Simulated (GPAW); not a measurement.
# 2H-CrOS monolayer: dipole along the normal against field, fitted and tested on a withheld row

System: 2H-CrOS monolayer, 1 S, 1 Cr and 1 O in the cell. Cell as run: a = 2.822, b = 2.822, c = 20.651 Å, angles 90.0, 90.0, 120.0°, 3 atoms. From the study “2H-CrOS monolayer in an electric field”.

Method: GPAW, PAW setups; layer in a repeated cell with vacuum, relaxation of atoms and in-plane cell; induced dipole against applied field (GPAW 26.7.0). Settings shared by all rows: cutoff 500 eV. The relaxation of atoms and cell ran in a fully periodic cell without the dipole layer, so the atoms of this polar layer felt a small spurious field. The runs had no spin polarisation, so a magnetic state, which thin layers of d-metal atoms can have, wasn't tested. The layer's cell and atoms come from the relaxation; spin-orbit coupling and temperature are left out.

The table, with one value held back:

| field (V/Å) | dipole along the normal (e·Å) |
| --- | --- |
| -0.2 | -0.12934 |
| -0.1 | ? |
| -0.05 | -0.10502 |
| 0 | -0.09706 |
| 0.05 | -0.08879 |
| 0.1 | -0.08066 |
| 0.2 | -0.06440 |
| 0.3 | -0.04810 |

Choose a law, fit it, and give the withheld dipole along the normal (field = -0.1 V/Å).

**Law.** In a weak field the induced dipole is proportional to the field, so the points should lie on a straight line whose intercept is the permanent dipole. In symbols, p = c0 + c1 F, with dipole along the normal in e·Å.

**Fit.** Least squares on 7 rows: the means are 0.0571429 for F and -0.0876243 for the value; the sums about the means are Sxx = 0.162143 and Sxy = 0.0263532. So c1 = Sxy/Sxx = 0.162531 and c0 = -0.0876243 − c1 × 0.0571429 = -0.0969118.

| field (V/Å) | computed | fit | computed − fit |
| --- | --- | --- | --- |
| -0.2 | -0.12934 | -0.129418 | 0.000078 |
| -0.05 | -0.10502 | -0.105038 | 0.000018 |
| 0 | -0.09706 | -0.096912 | -0.000148 |
| 0.05 | -0.08879 | -0.088785 | -0.000005 |
| 0.1 | -0.08066 | -0.080659 | -0.000001 |
| 0.2 | -0.06440 | -0.064406 | 0.000006 |
| 0.3 | -0.04810 | -0.048153 | 0.000053 |

The slope, 0.163 e Å²/V, is the response of the cell; times 14.40 eV Å it is a polarisability volume α of 2.34 Å³. Over the cell's area of 6.895 Å², 4πα/A = 4.27 Å, which in a slab model is d (1 − 1/ε).

**Prediction.** At field = -0.1 V/Å the law predicts -0.113165 e·Å. The computed value is -0.11313 e·Å, 0.000035 above the prediction (under 0.1 % of it). The row lies between fitted rows, so this is an interpolation. The miss is smaller than the rms residual of the fit, 0.000067.

Wall times in the study that this comes from, which may hold more runs than are used here (GPAW, whole script, PBE, CrSO, 3 atoms, k-mesh 12×12, cutoff 500 eV): 8 runs, 9.7 to 31 s each, on 1 thread of AMD EPYC 9B45 (Zen 5), shared host.

[Hosts, paths, dates, database ids (printed as entryN), source tags and the programs' standing remarks are cut or masked in the printed files.]
